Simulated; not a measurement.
**6-layer 1T-PtS2 (AA) in a perpendicular field**

Aim: how the 6-layer 1T-PtS2 (AA) screens a field along its normal, and what the field does to its bands. A positive field points along +c.

Main program and level: unnamed code; plane-wave DFT, PBE-D3(BJ), built-in PAW.

### 1. The structure

The cell holds 18 atoms: 12 S and 6 Pt. Its edges and angles: a = 3.570 Å, b = 3.570 Å, c = 85.185 Å, α = 90.0°, β = 90.0°, γ = 120.0°. Regions: layer 1: 1T-PtS2, 3 atoms (2 S and 1 Pt); layer 2: 1T-PtS2, 3 atoms (2 S and 1 Pt); layer 3: 1T-PtS2, 3 atoms (2 S and 1 Pt); layer 4: 1T-PtS2, 3 atoms (2 S and 1 Pt); layer 5: 1T-PtS2, 3 atoms (2 S and 1 Pt); layer 6: 1T-PtS2, 3 atoms (2 S and 1 Pt). Vacuum lies along c.

### 2. Relaxation

The starting cell is a guess, so the in-plane lattice and the atoms are relaxed first, with the slab cut off from its images along the normal.

File input.yaml:

```yaml
crystal:
  lattice:
    - [3.57, 0.0, 0.0]
    - [-1.785, 3.0917106915, 0.0]
    - [0.0, 0.0, 85.1845183636]
  atoms:
    - { symbol: S, position: [0.6666666667, 0.3333333333, 0.3410244086] }
    - { symbol: Pt, position: [0.0, 0.0, 0.3528463126] }
    - { symbol: S, position: [0.3333333333, 0.6666666667, 0.3646682166] }
    - { symbol: S, position: [0.6666666667, 0.3333333333, 0.3998858836] }
    - { symbol: Pt, position: [0.0, 0.0, 0.4117077876] }
    - { symbol: S, position: [0.3333333333, 0.6666666667, 0.4235296915] }
    - { symbol: S, position: [0.6666666667, 0.3333333333, 0.4587473585] }
    - { symbol: Pt, position: [0.0, 0.0, 0.4705692625] }
    - { symbol: S, position: [0.3333333333, 0.6666666667, 0.4823911665] }
    - { symbol: S, position: [0.6666666667, 0.3333333333, 0.5176088335] }
    - { symbol: Pt, position: [0.0, 0.0, 0.5294307375] }
    - { symbol: S, position: [0.3333333333, 0.6666666667, 0.5412526415] }
    - { symbol: S, position: [0.6666666667, 0.3333333333, 0.5764703085] }
    - { symbol: Pt, position: [0.0, 0.0, 0.5882922124] }
    - { symbol: S, position: [0.3333333333, 0.6666666667, 0.6001141164] }
    - { symbol: S, position: [0.6666666667, 0.3333333333, 0.6353317834] }
    - { symbol: Pt, position: [0.0, 0.0, 0.6471536874] }
    - { symbol: S, position: [0.3333333333, 0.6666666667, 0.6589755914] }
  periodic: [true, true, false]
kpoints:
  mp_grid: { grid: [12, 12, 1] }
hamiltonian:
  xc: pbe
  dispersion: d3bj
scf:
  occupations: { method: fermi_dirac, width: 0.05 }
  convergence: { dr2_threshold: 1.0e-09 }
relax:
  f_tol: 0.004
  max_steps: 90
  cell: {}
output:
  write_potential: true
  write_density: true
  volumetric_format: npy
```

The run is started by

```console
$ dft run input.yaml --threads 4 --pin off --max-ram 16384MiB --backend cpu --events-out ev --progress --plain --runs-dir out
```

Numbers of over 12 decimals in the logs are rounded to 6 here.

What it wrote:

```text
Warning: relax.cell: scf.convergence.dr2_threshold = 1e-9 eV is looser than the 1.30884198855e-10 eV advised for a relaxation that steers and ends on the stress (1e-10 eV for each atom of the cell: 18, times the square of relax.cell.stress_2d_tol = 0.05 N/m over 37.1 Å (the atoms' height at the walk's start and 5 Å past either face), 1.348e-2 GPa, over a crystal's default 0.05). What an SCF threshold leaves in a stress goes as its square root, and in the free energy as the threshold itself, and one threshold admits the most on a small cell: [figures from the program's tests cut] Set scf.convergence.dr2_threshold to 1.30884198855e-10 eV or tighter. [rest of the remark cut]
Engine: dft, aarch64-unknown-linux-gnu
Pseudopotentials: kind: paw
Pseudopotential: S, paw, valence charge 6, recommended cutoff 420 eV (normal), S.paw
Pseudopotential: Pt, paw, valence charge 18, recommended cutoff 420 eV (normal), Pt.paw
Functional definition: PBE
  parameter kappa = 0.804
  parameter beta = 0.066725
  exchange = pbe_x(kappa = kappa, mu = beta*pi^2/3)
  correlation = pbe_c(beta = beta)
Crystal: 18 atoms, lattice volume = 940.216 Å³
Basis set: ecut = 420 eV, 18099 PW (Γ), exchange–correlation on 48×48×1152 points (8 copies of the dense FFT grid, shifted against one another)
Bands: 108, of which v1, the nominal top of the filled ones, is band 90 counted from 1 (89 counted from 0)
Symmetry: 12 space group operations
Space group: P-3m1 (ITA 164), of the structure as read, at distance tolerance 9.8e-5 Å
k-points: 19 of 144
Non-local potential: S, projectors of the file, l = 0: 2, l = 1: 2, l = 2: 2
Non-local potential: Pt, projectors of the file, l = 0: 3, l = 1: 2, l = 2: 2, l = 3: 1
PAW form: soft (Blöchl's): semilocal exchange-correlation on the pseudo side does not see the compensation charge
PAW one-centre angular grid: S, 110 points (default); XC on 64 Gauss nodes
PAW one-centre angular grid: Pt, 590 points (default); XC on 64 Gauss nodes
Initial density: superposition of atomic densities (neutral atoms: chi_scale 0, normalization atom), corrected by the library's trained network
Initial wavefunctions: pseudopotential atomic-orbital guess
Functional: x = pbe(κ = 0.804, μ = 0.219515), c = pbe(β = 0.066725)
SCF iter   1: F=—  HF=-85972.411454 eV  |F-HF|=—  |Δ(HF+E_count)|=         —  Δρ=2.61e-3  dr2=1.16e-1  ethr=1.77e-3  ⟨swp⟩=15.5  Hψ=15139  notcnv=0  defer=17
preconditioner: auto → Resta (q_TF=auto, 2.071 Å⁻¹)  ε∞=3.2  [insulator: Δε(μ)=1.013 eV  Ē_g=9.376 eV  σ=0.050 eV  W_gap=1.00  n_scr=122 (ndim 8)  ℏωp=13.9 eV  f_vac=0.644  D(μ)=0.00/eV (n_scr^D=0)  ε∞_Penn≈3.2  vacuum switching on, ρ_ref=6.4e-3 e/Å³]
SCF iter   2: F=—  HF=-85972.389314 eV  |F-HF|=—  |Δ(HF+E_count)|=   2.21e-2  Δρ=1.33e-3  dr2=1.67e-2  ethr=6.45e-5  ⟨swp⟩=3.6  Hψ=5295  notcnv=0  defer=129
SCF iter   3: F=—  HF=-85972.389671 eV  |F-HF|=—  |Δ(HF+E_count)|=   3.56e-4  Δρ=6.20e-4  dr2=6.85e-3  ethr=9.28e-6  ⟨swp⟩=3.4  Hψ=4716  notcnv=0  defer=129
SCF iter   4: F=—  HF=-85972.389129 eV  |F-HF|=—  |Δ(HF+E_count)|=   5.41e-4  Δρ=2.22e-4  dr2=4.71e-4  ethr=3.81e-6  ⟨swp⟩=2.5  Hψ=3312  notcnv=0  defer=129
SCF iter   5: F=—  HF=-85972.389313 eV  |F-HF|=—  |Δ(HF+E_count)|=   1.84e-4  Δρ=1.18e-4  dr2=5.40e-4  ethr=2.62e-7  ⟨swp⟩=3.8  Hψ=4840  notcnv=0  defer=129
SCF iter   6: F=—  HF=-85972.389277 eV  |F-HF|=—  |Δ(HF+E_count)|=   3.60e-5  Δρ=2.67e-5  dr2=1.02e-5  ethr=2.62e-7  ⟨swp⟩=2.4  Hψ=2820  notcnv=0  defer=129
SCF iter   7: F=—  HF=-85972.390099 eV  |F-HF|=—  |Δ(HF+E_count)|=   8.22e-4  Δρ=1.82e-5  dr2=1.41e-5  ethr=5.68e-9  ⟨swp⟩=3.7  Hψ=5244  notcnv=0  defer=129
SCF iter   8: F=—  HF=-85972.390099 eV  |F-HF|=—  |Δ(HF+E_count)|=   7.84e-7  Δρ=8.93e-6  dr2=2.69e-6  ethr=5.68e-9  ⟨swp⟩=2.6  Hψ=3005  notcnv=0  defer=129
SCF iter   9: F=—  HF=-85972.390098 eV  |F-HF|=—  |Δ(HF+E_count)|=   2.36e-7  Δρ=2.56e-6  dr2=8.88e-8  ethr=1.49e-9  ⟨swp⟩=2.9  Hψ=3473  notcnv=0  defer=129
SCF iter  10: F=—  HF=-85972.390098 eV  |F-HF|=—  |Δ(HF+E_count)|=   2.28e-8  Δρ=1.31e-6  dr2=8.89e-8  ethr=4.93e-11  ⟨swp⟩=3.3  Hψ=4952  notcnv=0  defer=129
SCF iter  11: F=—  HF=-85972.390098 eV  |F-HF|=—  |Δ(HF+E_count)|=   1.08e-8  Δρ=4.21e-7  dr2=1.39e-9  ethr=4.93e-11  ⟨swp⟩=2.4  Hψ=2918  notcnv=0  defer=129
SCF iter  12: F=-85972.390098 eV  HF=-85972.390098 eV  |F-HF|=5.82e-9  |Δ(HF+E_count)|=   1.73e-9  Δρ=1.94e-7  dr2=4.77e-10  ethr=1.00e-12  ⟨swp⟩=12.1  Hψ=17023  notcnv=0
SCF 1 converged in 12 iterations: F = -85972.390098 eV  dr2 = 4.77e-10
  greatest PAW one-centre occupation: 1.000 electrons in one spin orbital (limit 2), on the Pt atom at site 10 (counted from 0), in its partial waves of l = 0
relax step   1: F+E_penalty+E_count = -85972.39009849 eV  Δ(F+E_penalty+E_count) = +0.000e0 eV  max|allowed force component| = 3.088e0 eV/Å  Δτ_max = 0.0000 Å  P = +57.773 N/m  Ω = 940.216 Å³  fix = [c, alpha, beta]  reactions: c +0.000 N/m  (12 SCF iters, accepted)
Crystal: 18 atoms, lattice volume = 949.089 Å³
Basis set: ecut = 420 eV, 18231 PW (Γ), exchange–correlation on 48×48×1152 points (8 copies of the dense FFT grid, shifted against one another)
Initial density: handed on by an earlier stage of this run
Initial wavefunctions: those handed on with the density
iter 1 solved again at ethr=2.41e-4 eV; its pass at ethr=3.10e-3 eV (dr2=4.33e-1 eV) is discarded
SCF iter   1: F=—  HF=-85976.261324 eV  |F-HF|=—  |Δ(HF+E_count)|=         —  Δρ=9.40e-3  dr2=4.96e-1  ethr=2.41e-4  ⟨swp⟩=3.3  Hψ=13272  notcnv=0
eigensolver tolerance schedule calibrated: the retry pair's looser diagonalisation under-reported the residual by θ = 0.13 (0.11/decade); ethr = c·dr2/N_el runs at the constant in force after the calibration composes with the one it found (an armed cap, an earlier calibration), c = 7.8e-2
preconditioner: auto → Resta (q_TF=auto, 2.068 Å⁻¹)  ε∞=3.6  [insulator: Δε(μ)=0.649 eV  Ē_g=8.622 eV  σ=0.050 eV  W_gap=1.00  n_scr=122 (ndim 8)  ℏωp=13.8 eV  f_vac=0.640  D(μ)=0.01/eV (n_scr^D=0)  ε∞_Penn≈3.6  vacuum switching on, ρ_ref=5.4e-3 e/Å³]
SCF iter   2: F=—  HF=-85976.181772 eV  |F-HF|=—  |Δ(HF+E_count)|=   7.96e-2  Δρ=5.18e-3  dr2=1.51e-1  ethr=2.15e-4  ⟨swp⟩=2.8  Hψ=3601  notcnv=0
SCF iter   3: F=—  HF=-85976.166482 eV  |F-HF|=—  |Δ(HF+E_count)|=   1.53e-2  Δρ=2.42e-3  dr2=4.78e-2  ethr=6.57e-5  ⟨swp⟩=3.2  Hψ=4577  notcnv=0  defer=40
SCF iter   4: F=—  HF=-85976.164734 eV  |F-HF|=—  |Δ(HF+E_count)|=   1.75e-3  Δρ=7.23e-4  dr2=2.89e-2  ethr=2.08e-5  ⟨swp⟩=2.6  Hψ=3922  notcnv=0  defer=45
[...]
relax step  10: F+E_penalty+E_count = -85976.36618358 eV  Δ(F+E_penalty+E_count) = -3.691e-4 eV  max|allowed force component| = 8.599e-3 eV/Å  Δτ_max = 0.0170 Å  P = +0.039 N/m  Ω = 943.057 Å³  energy of the carried Pulay correction = -2.448e-4 eV  fix = [c, alpha, beta]  reactions: c +0.000 N/m  (11 SCF iters, accepted)
relax step  11: F+E_penalty+E_count = -85976.36618424 eV  Δ(F+E_penalty+E_count) = -6.654e-7 eV  max|allowed force component| = 3.639e-3 eV/Å  Δτ_max = 0.0080 Å  P = -0.063 N/m  Ω = 943.464 Å³  energy of the carried Pulay correction = -2.798e-4 eV  fix = [c, alpha, beta]  reactions: c -0.000 N/m  (9 SCF iters, accepted)
relax step  12: F+E_penalty+E_count = -85976.36621859 eV  Δ(F+E_penalty+E_count) = -3.435e-5 eV  max|allowed force component| = 1.717e-4 eV/Å  Δτ_max = 0.0009 Å  P = +0.002 N/m  Ω = 943.219 Å³  energy of the carried Pulay correction = -2.588e-4 eV  fix = [c, alpha, beta]  reactions: c +0.000 N/m  (8 SCF iters, accepted)
Initial wavefunctions: pseudopotential atomic-orbital guess (no wavefunctions were taken with the density)
iter 1 solved again at ethr=6.06e-8 eV; its pass at ethr=3.10e-3 eV (dr2=1.09e-4 eV) is discarded
SCF iter   1: F=—  HF=-85976.365159 eV  |F-HF|=—  |Δ(HF+E_count)|=         —  Δρ=1.66e-5  dr2=8.00e-8  ethr=6.06e-8  ⟨swp⟩=6.3  Hψ=24795  notcnv=0
preconditioner: auto → LDOS  [insulator: Δε(μ)=0.296 eV  Ē_g=8.639 eV  σ=0.050 eV  W_gap=0.77  n_scr=122 (ndim 8)  ℏωp=13.9 eV  f_vac=0.658  D(μ)=0.19/eV (n_scr^D=4)  ε∞_Penn≈3.6  β→1.0]
SCF iter   2: F=—  HF=-85976.366425 eV  |F-HF|=—  |Δ(HF+E_count)|=   1.27e-3  Δρ=1.71e-6  dr2=1.99e-8  ethr=4.45e-11  ⟨swp⟩=5.4  Hψ=8136  notcnv=0  defer=1
SCF iter   3: F=—  HF=-85976.366423 eV  |F-HF|=—  |Δ(HF+E_count)|=   1.97e-6  Δρ=1.02e-6  dr2=2.90e-8  ethr=1.11e-11  ⟨swp⟩=3.1  Hψ=4537  notcnv=0  defer=1
SCF iter   4: F=—  HF=-85976.366425 eV  |F-HF|=—  |Δ(HF+E_count)|=   1.85e-6  Δρ=3.44e-7  dr2=4.68e-9  ethr=1.11e-11  ⟨swp⟩=2.5  Hψ=2977  notcnv=0  defer=1
SCF iter   5: F=—  HF=-85976.366425 eV  |F-HF|=—  |Δ(HF+E_count)|=   5.20e-8  Δρ=1.88e-7  dr2=1.41e-9  ethr=2.60e-12  ⟨swp⟩=2.6  Hψ=3631  notcnv=0  defer=1
SCF iter   6: F=-85976.366425 eV  HF=-85976.366425 eV  |F-HF|=6.24e-8  |Δ(HF+E_count)|=   1.82e-9  Δρ=8.66e-8  dr2=1.88e-10  ethr=1.00e-12  ⟨swp⟩=16.7  Hψ=16723  notcnv=0
SCF 13 converged in 6 iterations: F = -85976.366425 eV  dr2 = 1.88e-10
relax step  13: F+E_penalty+E_count = -85976.36642466 eV  Δ(F+E_penalty+E_count) = -2.061e-4 eV  max|allowed force component| = 1.558e-4 eV/Å  Δτ_max = 0.0000 Å  P = -0.021 N/m  Ω = 943.219 Å³  fix = [c, alpha, beta]  reactions: c -0.000 N/m  stress off target by 2.13e-2 N/m on what of the cell is left free  SCF on the basis re-selected at this cell (its energy is not comparable with the rows above)  (6 SCF iters)
basis re-selected at this cell: Δ(F+E_penalty+E_count) = -2.061e-4 eV, ΔP = -0.024 N/m vs the last step (what re-selecting the basis moved, of the pressure what is left beyond the Pulay correction that the steps carried, after the strain that the cell walked since its last selection, with what the two solves' SCF thresholds leave and, on support functions, any second-order correction that the steps lacked; it is no m [...]
WARN: The output density's exchange-correlation potential varies sharply where the density is thin. Do not read a vacuum level from v_tot or v_xc, or from such a field of the output density. On a cell that repeats whose density bears no net charge and no dipole along the vacuum's axis use v_es (v_loc + v_h of the components); under efield.dipole_correction with no amplitude use v_es + v_field, which holds any externa [...]
SCF converged after 6 iterations
Free energy (F): -85976.366425 eV
Harris-Foulkes:  -85976.366425 eV  (|F-HF|=6.24e-8)
Internal energy: -85976.363889 eV  (E = F + TS)
E sigma→0 (E₀):  -85976.365157 eV
Entropy (-TS):   -0.002536 eV (-0.141 meV/atom)
Fermi energy:    -5.099022 eV
--- Per-component energies (eV) ---
  E_band       = -4871.759498
  E_kinetic    = 5104.678337
  E_local      = -3194384.976782  (includes V_loc(G=0)·N_el)
  E_nonlocal   = 1532.239003
  E_hartree    = 1593765.992778
  E_xc         = -2737.822704
  E_vxc        = -2869.316056  (∫ρ·V_xc dr)
  E_paw        = -63923.417690  (= ΣΔE_a)
  E_vpaw       = -1786.360545  (= ΣTr[D̂ρ^β])
  E_aug_tail   = 0.001148  (compensation charges beyond the density's cutoff)
  E_ewald      = 1574674.476101
  E_disp       = -7.534080  (pairwise vdW)
  E_smearing   = -0.002536  (= −TS)
  E_closure    = 0.000000  (closes the sum)
  Σ components = -85976.366425   (vs F -85976.366425, Δ=0.00e0)
--- Forces (eV/Å), atoms counted from 1 ---
  atom   1  S     -0.00000000     0.00000000    -0.00007101
  atom   2  Pt     0.00000000     0.00000000    -0.00003700
  atom   3  S      0.00000000     0.00000000     0.00011520
  atom   4  S     -0.00000000     0.00000000    -0.00015471
  atom   5  Pt     0.00000000    -0.00000000     0.00015584
  atom   6  S     -0.00000000     0.00000000    -0.00004205
  atom   7  S     -0.00000000     0.00000000     0.00002531
  atom   8  Pt    -0.00000000    -0.00000000     0.00005335
  atom   9  S      0.00000000    -0.00000000    -0.00001258
  atom  10  S      0.00000000     0.00000000     0.00001258
  atom  11  Pt    -0.00000000     0.00000000    -0.00005335
  atom  12  S      0.00000000    -0.00000000    -0.00002531
  atom  13  S     -0.00000000     0.00000000     0.00004205
  atom  14  Pt     0.00000000     0.00000000    -0.00015584
  atom  15  S      0.00000000    -0.00000000     0.00015471
  atom  16  S      0.00000000    -0.00000000    -0.00011520
  atom  17  Pt     0.00000000     0.00000000     0.00003700
  atom  18  S      0.00000000     0.00000000     0.00007101
  max |Σ_I F_I| component: 5.85e-18 eV/Å
--- 2D stress c σ (N/m, compression-positive) ---
       -0.021316       0.000000       0.000000
        0.000000      -0.021316      -0.000000
        0.000000      -0.000000      -0.000000
  P = ½ c Tr σ = -0.0213 N/m
--- Band table (eV; the first three rows and the last of 19) ---
  k-point 0: bands = [... 86 lower, -6.2586, -5.8846, -5.4835, -5.1623, -3.8310, -3.8310, -3.6496, -3.6496, ... 14 higher]
  k-point 1: bands = [... 86 lower, -5.7947, -5.6119, -5.4530, -5.3009, -4.0443, -3.9836, -3.9247, -3.7859, ... 14 higher]
  k-point 2: bands = [... 86 lower, -5.9444, -5.7076, -5.5446, -5.3618, -4.3215, -4.2439, -4.2223, -4.1350, ... 14 higher]
  k-point 18: bands = [... 86 lower, -7.0643, -7.0643, -6.9627, -6.9627, -4.8287, -4.8287, -4.5950, -4.5950, ... 14 higher]
  the weakly bound empty levels are not read free of the cell's end (no_gap_told)
--- Relaxed structure (12 steps of the walk, 11 accepted, 1 SCFs on fresh bases) ---
  F+E_penalty+E_count = -85976.36642466 eV   max|allowed force component| = 1.558e-4 eV/Å   (the final SCF, on the basis selected at the relaxed cell)
  cell:  # Å, volume = 943.2195 Å³
    - [3.575697, 0, 0]
    - [-1.787849, 3.096645, 0]
    - [0, 0, 85.1845183636]
  atoms:
    - { symbol: S, position: [0.666667, 0.333333, 0.348022] }
    - { symbol: Pt, position: [0, 0, 0.362498] }
    - { symbol: S, position: [0.333333, 0.666667, 0.376596] }
    - { symbol: S, position: [0.666667, 0.333333, 0.403411] }
    - { symbol: Pt, position: [0, 0, 0.417627] }
    - { symbol: S, position: [0.333333, 0.666667, 0.431832] }
    - { symbol: S, position: [0.666667, 0.333333, 0.458349] }
    - { symbol: Pt, position: [0, 0, 0.472560] }
    - { symbol: S, position: [0.333333, 0.666667, 0.486769] }
    - { symbol: S, position: [0.666667, 0.333333, 0.513231] }
    - { symbol: Pt, position: [0, 0, 0.527440] }
    - { symbol: S, position: [0.333333, 0.666667, 0.541651] }
    - { symbol: S, position: [0.666667, 0.333333, 0.568168] }
    - { symbol: Pt, position: [0, 0, 0.582373] }
    - { symbol: S, position: [0.333333, 0.666667, 0.596589] }
    - { symbol: S, position: [0.666667, 0.333333, 0.623404] }
    - { symbol: Pt, position: [0, 0, 0.637502] }
    - { symbol: S, position: [0.333333, 0.666667, 0.651978] }
```

The job ended after 10 min (4 threads of Arm Neoverse V1, shared host; peak memory 3.1 GiB; 41 min of CPU time).

Step by step:

```tsv
step	energy less that of the first step (eV)	largest force component (eV/Å)	volume (Å³)
1	0.0000	3.0884	940.22
2	-3.7735	0.4188	949.09
3	-3.9004	0.1234	927.39
4	-3.9321	0.0565	934.44
5	-3.9567	0.0186	939.17
6	-3.9725	0.0293	941.66
7	-3.9705	0.0583	944.22
8	-3.9757	0.0103	942.69
9	-3.9757	0.0221	943.27
10	-3.9761	0.0086	943.06
11	-3.9761	0.0036	943.46
12	-3.9761	0.0002	943.22
13*	-3.9763	0.0002	943.22
```

Relaxation steps marked * repeat the geometry before them on a plane-wave basis chosen anew for their cell, so energy and pressure can jump there. Relaxation step 7 was tried and not accepted.

The run keeps the 12 symmetry operations that it works with, so distortions that break them were not tested.

```tsv
cell as run	before	after	change
a (Å)	3.570	3.576	+0.2 %
b (Å)	3.570	3.576	+0.2 %
```

The atoms that moved most (Å, along periodic axes as changes of fractional coordinates times the final cell, across vacuum about the mean position):

```tsv
atom	dx	dy	dz	length
S16	0.000	0.000	-1.016	1.016
S3	0.000	0.000	1.016	1.016
Pt2	0.000	0.000	0.822	0.822
Pt17	0.000	0.000	-0.822	0.822
S6	0.000	0.000	0.707	0.707
S13	0.000	0.000	-0.707	0.707
S1	0.000	0.000	0.596	0.596
S18	0.000	0.000	-0.596	0.596
```

Numbers from this step:

| Quantity | Value |
| --- | --- |
| energy at zero smearing | -85976.3652 eV |

The lattice constant a goes from 3.570 to 3.576 Å.

(Continued in part 2 of 2.)

[Logs are printed without paths, hosts, clocks, repeated set-up lines and the standing remarks that a program may print on its own settings, such as how far it seeks lower states.]

[Hosts, paths, dates, database ids (printed as entryN), source tags and the programs' standing remarks are cut or masked in the printed files.]

[Maps of the electrostatic potential energy from the program leave out the sawtooth potential of an applied field or a dipole correction, so their vacuum need not be flat; planar profiles and work functions include it.]
